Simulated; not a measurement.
# From PBEsol to G0W0: MgI2 (1T monolayer), part 2 of 2

Wanted: the gap of MgI2 (1T monolayer) with a many-body correction, and the time that it takes.

PBEsol, then G0W0 on it, plane waves, PAW. Known limits of the many-body steps: finite bands, screening cutoff and k mesh; no spin-orbit coupling in G0W0; screening cutoff under 40 eV in some runs.

So far. Step 3 (The PBEsol band structure): Over mesh and path the gap is 3.586 eV, from k = Γ to k = (0.500, 0.000, 0.000). The least direct gap found is 4.123 eV, at k = (0.500, 0.000, 0.000).

## (4) G0W0 on the 3×3×1 mesh

G0W0 replaces the xc potential by a self-energy built once from the orbitals of the start. Levels are corrected in the window of bands that the input names, at points of the mesh.

This step: G0W0 on PBEsol, plane waves, PAW.

input.yaml reads:

```yaml
crystal:
  lattice:
    - [4.0722385127, 0.0, 0.0]
    - [-2.0361192563, 3.5266620022, 0.0]
    - [0.0, 0.0, 29.9]
  atoms:
    - { symbol: Mg, position: [0.0, 0.0, 0.5] }
    - { symbol: I, position: [0.3333333333, 0.6666666667, 0.5561655048] }
    - { symbol: I, position: [0.6666666667, 0.3333333333, 0.4438344952] }
  periodic: [true, true, false]
kpoints:
  mp_grid: { grid: [3, 3, 1] }
hamiltonian:
  xc: pbesol
scf:
  occupations: { method: fixed }
  convergence: { dr2_threshold: 1.0e-10 }
gw:
  n_empty_bands: 510
  ecut_chi: 65.0
  qp_bands: [v2, c2]
  qp_kpoints: band_edges
  screening: { model: contour_deformation }
```

Launch:

```
$ dft run input.yaml --threads 8 --pin off --max-ram 17510MiB --backend cpu --events-out ev --progress --plain --runs-dir out
```

Numbers of over 12 decimals in the logs are rounded to 6 here.

The log of the run:

```text
[...]
Crystal: 3 atoms, lattice volume = 429.406 Å³
Basis set: ecut = 420 eV, 8355 PW (Γ)
Bands: 27, of which v1, the nominal top of the filled ones, is band 22 counted from 1 (21 counted from 0)
Symmetry: 12 space group operations
[...]
k-points: 3 of 9
[...]
SCF iter   1: F=—  HF=-16779.628336 eV  |F-HF|=—  |Δ(HF+E_count)|=         —  Δρ=9.72e-4  dr2=3.99e-3  ethr=1.77e-3  ⟨swp⟩=9.0  Hψ=407  notcnv=0  defer=8
[...]
SCF iter   8: F=-16779.624926 eV  HF=-16779.624926 eV  |F-HF|=3.64e-11  |Δ(HF+E_count)|=   5.49e-9  Δρ=7.32e-8  dr2=2.75e-11  ethr=1.00e-12  ⟨swp⟩=27.7  Hψ=662  notcnv=0
SCF 1 converged in 8 iterations: F = -16779.624926 eV  dr2 = 2.75e-11
[...]
G₀W₀ screening: q 1/3
[... further progress lines ...]
[...]
SCF converged after 8 iterations
Free energy (F): -16779.624926 eV
[...]
Internal energy: -16779.624926 eV  (E = F + TS)
E sigma→0 (E₀):  -16779.624926 eV
Fermi energy:    -6.235290 eV
[...]
--- Band table (eV) ---
  k-point 0: bands = [... 18 lower, -6.5207, -6.5207, -6.2353, -6.2353, -2.1272, -1.3892 (-1.3892°), -0.3195 (-0.3295°), -0.2601, ... 1 higher]
  k-point 1: bands = [... 18 lower, -7.9763, -7.2980, -6.9814, -6.6318, -2.1970, -0.9062, -0.4174 (-0.4174°), 0.5296, ... 1 higher]
  k-point 2: bands = [... 18 lower, -8.9179, -8.4206, -7.1797, -7.1797, -1.8677, 0.0205, 0.0205, 1.7434, ... 1 higher]
  ° read free of the cell's end (the report's vacuum.weakly_bound_levels)
--- G₀W₀: contour deformation, 6 samples at zero and on the imaginary axis and 1 off it, 9 q-points, 510 empty bands' worth ---
  eigenvalues of the whole cell's RPA ε∞ on this k-mesh (on a slab, of 1 + 4πα/V) = 1.1663, 2.0388, 2.0388; static W/v taken at q = 0 is 0.622618
  gw.qp_kpoints: band_edges: 3 of 3 stored k-points solved, in 1 pass; an edge of the gap read off the rows below is read off those points alone
    ik  band        ε_KS         Σx   Σc(E_QP)       V_xc       Z   E_QP_lin       E_QP  E_QP is
     0    21     -6.2353   -18.0252     1.7359   -15.2353  0.7883    -7.3075    -7.2893  root
     0    22     -6.2353   -18.0252     1.7359   -15.2353  0.7883    -7.3075    -7.2893  root
     0    23     -2.1272    -6.3047    -3.2064   -10.4371  0.8225    -1.1889    -1.2012  root
     0    24     -1.3892    -5.5693    -3.5755   -10.1038  0.8097    -0.4160    -0.4303  root
     1    21     -6.9814   -17.0418     1.7692   -14.1633  0.7865    -8.1122    -8.0907  root
     1    22     -6.6318   -17.6428     1.7906   -14.7689  0.7856    -7.7352    -7.7150  root
     1    23     -2.1970    -6.3033    -3.4060   -10.6495  0.8068    -1.2437    -1.2568  root
     1    24     -0.9062    -4.5333    -3.2148    -8.5398  0.8204    -0.1052    -0.1144  root
     2    21     -7.1797   -16.9920     1.8246   -14.0392  0.7836    -8.3307    -8.3078  root
     2    22     -7.1797   -16.9920     1.8246   -14.0392  0.7836    -8.3307    -8.3078  root
     2    23     -1.8677    -6.8115    -3.3093   -11.0666  0.8064    -0.9085    -0.9218  root
     2    24      0.0205    -5.3658    -3.3166    -9.5617  0.8118     0.9124     0.8998  root
```

Wall time 31 s (8 threads of Arm Neoverse V1, shared host); peak memory 2.7 GiB; 3.6 min of CPU time.

Numbers from this step:

- bands summed: 532
- plane waves in the screening matrix: 525
- q-points in the mesh: 9
- G0W0 gap over the corrected points: 6.033 eV
- k of the valence top: 0, 0, 0
- k of the conduction bottom: 0, 0.3333, 0
- starting gap on the mesh: 4.038 eV
- Z at the valence top: 0.7883
- Z at the conduction bottom: 0.8068
- least direct G0W0 gap over the corrected points: 6.088 eV

Over all 3 irreducible mesh points the G0W0 gap is 6.033 eV, from k = Γ to k = (0.000, 0.333, 0.000). The PBEsol gap of this run on the mesh is 4.038 eV. The two states that bound the G0W0 gap lie that far apart at the start, so the correction of the gap is 6.033 − 4.038 = +1.995 eV. The start of this run differs from the step before in mesh (6×6×1 and 3×3×1).

Labels follow the order of the start: v1 is the top filled band, c1 the lowest empty one; levels that stay degenerate share a row, the window can cut a multiplet, doubted levels are not marked in this list, bands outside the window were not corrected, and the list may be a part of the corrected levels. Levels before and after the correction, in eV, zero at the valence-band top of each column:

|  | conduction bottom | valence top |
| --- | --- | --- |
| Kohn-Sham | 4.04 | 0.00 |
| G0W0 | 6.03 | 0.00 |

|  | level | occupation | energy (eV) |
| --- | --- | --- | --- |
| Kohn-Sham | Γ v2-v1 | 2 | 0.000 |
| Kohn-Sham | Γ c1 | 0 | 4.108 |
| Kohn-Sham | Γ c2 | 0 | 4.846 |
| Kohn-Sham | (0 0.333 0) v2 | 2 | -0.746 |
| Kohn-Sham | (0 0.333 0) v1 | 2 | -0.396 |
| Kohn-Sham | (0 0.333 0) c1 | 0 | 4.038 |
| Kohn-Sham | (0 0.333 0) c2 | 0 | 5.329 |
| G0W0 | Γ v2-v1 | 2 | 0.000 |
| G0W0 | Γ c1 | 0 | 6.088 |
| G0W0 | Γ c2 | 0 | 6.859 |
| G0W0 | (0 0.333 0) v2 | 2 | -0.801 |
| G0W0 | (0 0.333 0) v1 | 2 | -0.426 |
| G0W0 | (0 0.333 0) c1 | 0 | 6.033 |
| G0W0 | (0 0.333 0) c2 | 0 | 7.175 |

The parts of the quasiparticle energy for the two states that bound the G0W0 gap, in eV on the run's own scale (QP = start + Σx + Σc − Vxc, with Σc at the quasiparticle energy):

| edge | k | band | start | Σx | Σc | Vxc | Z | QP |
| --- | --- | --- | --- | --- | --- | --- | --- | --- |
| valence top | Γ | 21 | −6.235 | −18.025 | 1.736 | −15.235 | 0.788 | −7.289 |
| conduction bottom | (0.000, 0.333, 0.000) | 23 | −2.197 | −6.303 | −3.406 | −10.649 | 0.807 | −1.257 |

## (5) Spin-orbit coupling

This run has two-component orbitals with spin-orbit coupling.

This step: DFT, PBEsol with spin-orbit coupling, plane waves, PAW.

input.yaml, the sections that differ from step 4:

```yaml
kpoints:
  mp_grid: { grid: [6, 6, 1] }
  band_path:
    path: [[0.0, 0.0, 0.0], [0.5, 0.0, 0.0], [0.3333333333, 0.3333333333, 0.0]]
    npoints: 1
scf:
  occupations: { method: fixed }
  n_extra_bands: 10
magnetization:
  noncollinear: true
  spin_orbit: true
output:
  eigenvalues: true
  forces: true
  stress: true
# crystal, hamiltonian: as in step 4
# gw: removed
```

The log of the run:

```text
[...]
non-collinear run that drives no moment, with spin-orbit: no starting moment large enough to seed its density (crystal.atoms[].spin), no starting occupations that ask for one, no magnetisation constraint and no magnetic field, so the semilocal B_xc is pinned to zero
Crystal: 3 atoms, lattice volume = 429.406 Å³
Basis set: ecut = 420 eV, 8355 PW (Γ), exchange–correlation on 60×60×400 points (8 copies of the dense FFT grid, shifted against one another)
Bands: 54, of which v1, the nominal top of the filled ones, is band 44 counted from 1 (43 counted from 0)
Symmetry: 12 space group operations + 12 with time reversal
[...]
k-points: 7 of 36
Projection manifold: j_resolved (fully-relativistic pseudo-atomic orbitals)
[...]
SCF iter   1: F=—  HF=-16785.913034 eV  |F-HF|=—  |Δ(HF+E_count)|=         —  Δρ=7.99e-3  dr2=4.75e-1  dr2_m=0.00e0 (ungated)  ethr=1.09e-3  |M|=0.00e0 ∫|m|=0.00e0 μB  |m|>n=0.0e0 m-floor=0.0e0 τ_xc=0.0e0  β_m=0.30  ⟨swp⟩=3.4  Hψ=1357  notcnv=0  defer=48
[...]
spin=Noncollinear: Resta preconditioning applied to the charge; magnetization (m_x, m_y, m_z) channels mix plain (no charge-response kernel on spin).
SCF iter   2: F=—  HF=-16785.808558 eV  |F-HF|=—  |Δ(HF+E_count)|=   1.04e-1  Δρ=5.27e-3  dr2=1.77e-1  dr2_m=0.00e0 (ungated)  ethr=1.08e-3  |M|=0.00e0 ∫|m|=0.00e0 μB  |m|>n=0.0e0 m-floor=0.0e0 τ_xc=0.0e0  β_m=0.53  ⟨swp⟩=3.7  Hψ=210  notcnv=0  defer=42
[...]
SCF iter   8: F=-16785.766369 eV  HF=-16785.766369 eV  |F-HF|=4.26e-9  |Δ(HF+E_count)|=   4.84e-8  Δρ=9.75e-7  dr2=2.72e-9  dr2_m=0.00e0 (ungated)  ethr=2.27e-10  |M|=0.00e0 ∫|m|=0.00e0 μB  |m|>n=0.0e0 m-floor=0.0e0 τ_xc=0.0e0  ⟨swp⟩=36.1  Hψ=1960  notcnv=0
SCF 1 converged in 8 iterations: F = -16785.766369 eV  dr2 = 2.72e-9
[...]
SCF converged after 8 iterations
Magnetization: |M| = 0.0000 μB,  M = (+0.0000, +0.0000, +0.0000) μB
Absolute magnetization: 0.0000 μB (∫|m|)
  site 0: m = (+0.0000, +0.0000, +0.0000) μB, |m| = 0.0000 μB  (R = 1.19 Å)
  site 1: m = (+0.0000, +0.0000, +0.0000) μB, |m| = 0.0000 μB  (R = 1.19 Å)
  site 2: m = (+0.0000, +0.0000, +0.0000) μB, |m| = 0.0000 μB  (R = 1.19 Å)
Free energy (F): -16785.766369 eV
[...]
Internal energy: -16785.766369 eV  (E = F + TS)
E sigma→0 (E₀):  -16785.766369 eV
Fermi energy:    -5.899246 eV
[...]
--- Forces (eV/Å), atoms counted from 1 ---
  atom   1  Mg    -0.00000000     0.00000000     0.00000000
  atom   2  I      0.00000000     0.00000000     0.05901998
  atom   3  I     -0.00000000     0.00000000    -0.05901998
  max |Σ_I F_I| component: 1.16e-18 eV/Å
--- 2D stress c σ (N/m, compression-positive) ---
        0.710890      -0.000000       0.000000
       -0.000000       0.710890       0.000000
        0.000000       0.000000       0.000000
  P = ½ c Tr σ = 0.7109 N/m
--- Band table (eV; the first three rows and the last of 7) ---
  k-point 0: bands = [... 40 lower, -6.1986, -6.1986, -5.8992, -5.8992, -2.1355, -2.1355, -1.4021 (-1.4021°), -1.4021 (-1.4021°), ... 6 higher]
  k-point 1: bands = [... 40 lower, -6.6560, -6.6560, -6.2253, -6.2253, -1.4546 (-1.4546°), -1.4546 (-1.4546°), -0.8352 (-0.8352°), -0.8352 (-0.8352°), ... 6 higher]
  k-point 2: bands = [... 40 lower, -7.0821, -7.0821, -6.4781, -6.4781, -2.2015, -2.2015, -0.9193, -0.9193, ... 6 higher]
  k-point 6: bands = [... 40 lower, -7.2337, -7.2337, -7.0880, -7.0880, -1.8806, -1.8806, -0.0205, -0.0205, ... 6 higher]
  ° read free of the cell's end (the report's vacuum.weakly_bound_levels)
```

Wall time 9.3 s (8 threads); peak memory 2 GiB; 68 s of CPU time.

Numbers from this step:

| Quantity | Value |
| --- | --- |
| gap | 3.222 eV |
| valence top at | Γ |
| conduction bottom at | M |
| least direct gap | 3.764 eV |
| cell height | 29.9 Å |
| thickness between outer atoms | 3.359 Å |
| ionisation potential (top face) | 5.899 eV |
| electron affinity (top face) | 2.677 eV |

Over mesh and listed points the gap is 3.222 eV, from k = Γ to k = (0.500, 0.000, 0.000). The least direct gap found is 3.764 eV, at k = Γ. PBEsol+SOC against PBEsol: 3.222 − 3.586 = −0.364 eV, with the same mesh, set of files (read in its fully relativistic form for the spin-orbit run) and cutoff, and both edges at the same k points. The spin-orbit run sees mesh and listed points alone, so its gap is an upper bound: the coupling can move an edge off these points, and the change over the zone, its sign included where it is small, is not known.

## (6) Side by side

Each gap is the least one over the points named; times are wall times on shared hosts, not benchmarks. A G0W0 time includes the run's own self-consistent start. Runs with listed points see these and the mesh alone, so an edge that moves elsewhere is missed. Rows marked * are further runs, not shown as steps, whose inputs differ from the G0W0 step on the same start in the columns given; solver thresholds can differ too.

| level | mesh | files, cutoff | bands summed, screening | points | gap (eV) | valence top | conduction bottom | least direct gap (eV) | time |
| --- | --- | --- | --- | --- | --- | --- | --- | --- | --- |
| PBEsol | 6×6×1 | soft_2 PAW, 420 eV | - | mesh and path | 3.586 | Γ | (0.500, 0.000, 0.000) | 4.123 | 2.6 s |
| PBEsol+SOC | 6×6×1 | soft_2 PAW, 420 eV | - | mesh and listed points | 3.222 | Γ | (0.500, 0.000, 0.000) | 3.764 | 9.3 s |
| G0W0@PBEsol* | 3×3×1 | soft_2 PAW, 420 eV | 232, 36 eV | all 3 irreducible mesh points | 5.887 | Γ | Γ | 5.887 | 7.6 s |
| G0W0@PBEsol | 3×3×1 | soft_2 PAW, 420 eV | 532, 65 eV | all 3 irreducible mesh points | 6.033 | Γ | (0.000, 0.333, 0.000) | 6.088 | 31 s |

## (7) Summary of results

| Item | Value |
| --- | --- |
| PBEsol gap over mesh and path | 3.586 eV, from k = Γ to k = (0.500, 0.000, 0.000) |
| G0W0@PBEsol gap over all 3 irreducible mesh points | 6.033 eV, from k = Γ to k = (0.000, 0.333, 0.000) |
| PBEsol+SOC gap over mesh and listed points | 3.222 eV |
| GW settings | 3×3×1 mesh, 510 empty bands, screening to 65 eV |
| known limits | finite bands, screening cutoff and k mesh; no spin-orbit coupling in G0W0; screening cutoff under 40 eV in some runs |

What this shows: Over all 3 irreducible mesh points the G0W0 gap is 6.033 eV, from k = Γ to k = (0.000, 0.333, 0.000). The PBEsol gap of this run on the mesh is 4.038 eV. The two states that bound the G0W0 gap lie that far apart at the start, so the correction of the gap is 6.033 − 4.038 = +1.995 eV. The valence state moves by −7.289 − (−6.235) = −1.054 eV and the conduction state by −1.257 − (−2.197) = +0.940 eV, on the run's own scale; how far single levels stand from their limit in bands is not shown. Over mesh and path, PBEsol puts the conduction bottom at k = (0.500, 0.000, 0.000), where no G0W0 correction was computed. The G0W0 gap over the whole zone is therefore not known from this run; at its settings it can only be equal to or under the 6.033 eV found, and no correction is carried over from another point. For the start itself the gap is 3.586 eV over mesh and path and 4.038 eV on the mesh of the G0W0 run, in runs that differ in mesh (6×6×1 and 3×3×1). From 232 bands and 36 eV to 532 bands and 65 eV the gap moves by 6.033 − 5.887 = +0.146 eV; bands and screening cutoff rise together, so their parts are not told apart. The states that bound the gap change along the series, so no limit is drawn and it is not known. PBEsol+SOC against PBEsol: 3.222 − 3.586 = −0.364 eV, with the same mesh, set of files (read in its fully relativistic form for the spin-orbit run) and cutoff, and both edges at the same k points. The spin-orbit run sees mesh and listed points alone, so its gap is an upper bound: the coupling can move an edge off these points, and the change over the zone, its sign included where it is small, is not known. What spin-orbit coupling does to the G0W0 levels was not computed, so no sum with the G0W0 gap is formed. The G0W0 runs are scalar-relativistic. No pair of G0W0 runs that differ in the mesh alone is shown (3×3×1 is a supercell whose nearest images lie 12 Å apart), so the error from the mesh is not known here. G0W0 is shown with one set of atomic data (soft_2 PAW), so the error from the files is not known here. A screening cutoff under 40 eV is crude: G0W0@PBEsol with 232 bands at 36 eV.

[Paths, hosts, dates, memory and timing lines, banners, echoed tables and standing remarks are left out of the program output.]

[Logs are printed without paths, hosts, clocks, repeated set-up lines and the standing remarks that a program may print on its own settings, such as how far it seeks lower states.]

[Runs of the session that timed out or met a known fault of the program may be left out.]

[Cells called generated may have been cut or substituted from an entry of the Crystallography Open Database or the Materials Project.]

[Hosts, paths, dates, database ids (printed as entryN), source tags and the programs' standing remarks are cut or masked in the printed files.]
